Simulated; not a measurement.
```cif
data_mgtite3
_symmetry_space_group_name_H-M 'P4mm'
_symmetry_Int_Tables_number 99
_cell_length_a 5.4778
_cell_length_b 5.4778
_cell_length_c 5.4637
_cell_angle_alpha 90.000
_cell_angle_beta 90.000
_cell_angle_gamma 90.000
_cell_volume 163.94
loop_
_atom_site_label
_atom_site_type_symbol
_atom_site_symmetry_multiplicity
_atom_site_Wyckoff_symbol
_atom_site_fract_x
_atom_site_fract_y
_atom_site_fract_z
_atom_site_occupancy
Mg1 Mg 1 a 0.00000 0.00000 0.76940 1
Ti1 Ti 1 b 0.50000 0.50000 0.48981 1
Te1 Te 1 b 0.50000 0.50000 0.04030 1
Te2 Te 2 c 0.50000 0.00000 0.62175 1
_calc_subject 'MgTiTe3 (built on the sites of a database entry of BaTiO3): the cell at rest'
_calc_method 'DFT PBE+D3(BJ), scalar-relativistic, plane waves, PAW'
_calc_program 'unnamed code'
_calc_settings_of_one_run 'cutoff 420 eV, 8×8×8 k-mesh, Methfessel-Paxton occupations, smearing width 0.2 eV'
_calc_cost '4 runs, 2 min in all on 8 threads of Arm Neoverse V2, shared host (the runs of this entry)'
_calc_notes 'The structure was built from a prototype and need not be the compound’s stable phase. Spin-orbit coupling is left out, which can matter for the heavy elements here. The starting cell was built on a prototype and not taken from a measurement, so the phase need not exist.'
_calc_space_group_after_relaxation_within_0p01_a 'P4mm'
_calc_lattice_constant_a '5.478 Å'
_calc_lattice_constant_b '5.478 Å'
_calc_lattice_constant_c '5.464 Å'
_calc_volume_per_atom '32.8 Å³'
```

[Logs are printed without paths, hosts, clocks, repeated set-up lines and the standing remarks that a program may print on its own settings, such as how far it seeks lower states.]

[Hosts, paths, dates, database ids (printed as entryN), source tags and the programs' standing remarks are cut or masked in the printed files.]
